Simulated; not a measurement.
# 1T-PtS2 monolayer: dipole of the cell against applied field, fitted and tested on a withheld row

System: 1T-PtS2 monolayer, 2 S and 1 Pt in the cell. Cell as run: a = 3.541, b = 3.541, c = 20.484 Å, angles 90.0, 90.0, 120.0°, 3 atoms. From the study “1T-PtS2 monolayer in a perpendicular field”.

Method: plane-wave DFT, PBE-D3(BJ), built-in PAW; response to a field along the normal, atoms held. Semilocal functionals give gaps that are too small, and excitons are not included. Spin-orbit coupling is left out, which matters for the bands of elements this heavy.

Results; the value marked ? is withheld:

| applied field (V/Å) | dipole of the cell (e·Å) |
| --- | --- |
| -0.2 | -0.0536 |
| -0.1 | -0.0268 |
| 0 | 0.0000 |
| 0.1 | 0.0268 |
| 0.2 | ? |
| 0.35 | 0.0938 |

Fit the rows given and predict the dipole of the cell at applied field = 0.2 V/Å.

**Law.** In a weak field the induced dipole is proportional to the field, so the points should lie on a straight line whose intercept is the permanent dipole. In symbols, p = c0 + c1 F, with dipole of the cell in e·Å.

**Fit.** Least squares on 5 rows: the means are 0.03 for F and 0.00804 for the value; the sums about the means are Sxx = 0.178 and Sxy = 0.047704. So c1 = Sxy/Sxx = 0.268 and c0 = 0.00804 − c1 × 0.03 = 0.

| applied field (V/Å) | computed | fit | computed − fit |
| --- | --- | --- | --- |
| -0.2 | -0.0536 | -0.05360 | 0.00000 |
| -0.1 | -0.0268 | -0.02680 | 0.00000 |
| 0 | 0.0000 | 0.00000 | 0.00000 |
| 0.1 | 0.0268 | 0.02680 | 0.00000 |
| 0.35 | 0.0938 | 0.09380 | 0.00000 |

The slope, 0.268 e Å²/V, is the response of the cell; times 14.40 eV Å it is a polarisability volume α of 3.86 Å³. Over the cell's area of 10.86 Å², 4πα/A = 4.46 Å, which in a slab model is d (1 − 1/ε).

**Prediction.** At applied field = 0.2 V/Å the law predicts 0.05360 e·Å. The computed value is 0.0536 e·Å, within one unit of its last digit of the prediction. The row lies between fitted rows, so this is an interpolation. The miss is of the size of the rounding of the printed values.

Measured cost of this study's runs, whether or not they are used above (PBE-D3(BJ), PtS2, 3 atoms, k-mesh 18×18×1, cutoff 420 eV), all on 2 threads of Arm Neoverse V2, shared host:

| run | runs | wall time |
| --- | --- | --- |
| SCF, bands and DOS | 2 | 25 to 27 s each |
| SCF and bands | 4 | 18 s each |

[Hosts, paths, dates, database ids (printed as entryN), source tags and the programs' standing remarks are cut or masked in the printed files.]

[Maps of the electrostatic potential energy from the program leave out the sawtooth potential of an applied field or a dipole correction, so their vacuum need not be flat; planar profiles and work functions include it.]
